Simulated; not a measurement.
# The potential step between two gates: honeycomb GaAs bilayer, AB

Two oppositely charged gates put a neutral stack in a displacement field D. The voltage between them is D/ε₀ times an electrical distance, shorter than the real one because the stack screens.

How it was computed: unnamed code, plane waves with PAW datasets (the program's set soft_2), PBE-D3(BJ); isolated slab, charged sheets 5 Å from the outer atoms behind model barriers, atoms held. Voltages count from the uncharged case.

| run | D/ε₀ (V/nm) | step in an electron's potential, upper less lower gate (eV) |
| --- | --- | --- |
| run 1 | −1.810 | −1.402 |
| run 2 | 0.000 | 0.000 |
| run 3 | 0.905 | 0.703 |
| run 4 | 1.810 | 1.406 |
| run 5 | 2.714 | 2.111 |
| run 6 | 3.619 | ? |

**Question.** What value belongs in the row marked “?”, and how far can the other rows tell?

A least-squares line through the 5 rows shown has slope 0.7764 and intercept 0.0016; no row lies more than 0.002 eV off it. The size of the slope, 0.776 nm, is the electrical distance; the sheets are 1.423 nm apart, and screening reaches beyond the outer atoms. At 3.619 it gives 0.7764 × 3.619 + 0.0016 = 2.811 eV, beyond the rows fitted. Rounding and scatter of the rows alone allow about ±0.003 eV there.

The run itself gives 2.816 eV: a miss of +0.005 eV, or 0.2 % of the value. Screening stays linear to within 1 % over this range.

**Limits.** The gates are model sheets, not atoms.

Measured cost of this study's runs, whether or not they are used above (PBE-D3(BJ), GaAs, 4 atoms, cutoff 420 eV), all on 4 threads of Arm Neoverse V1, shared host:

| run | k-mesh | runs | wall time |
| --- | --- | --- | --- |
| cell relaxation | 12×12×1 | 1 | 74 s |
| SCF, bands and DOS | 42×42×1 | 3 | 2.2 to 2.4 min each |
| SCF and bands | 42×42×1 | 3 | 2.2 to 2.5 min each |
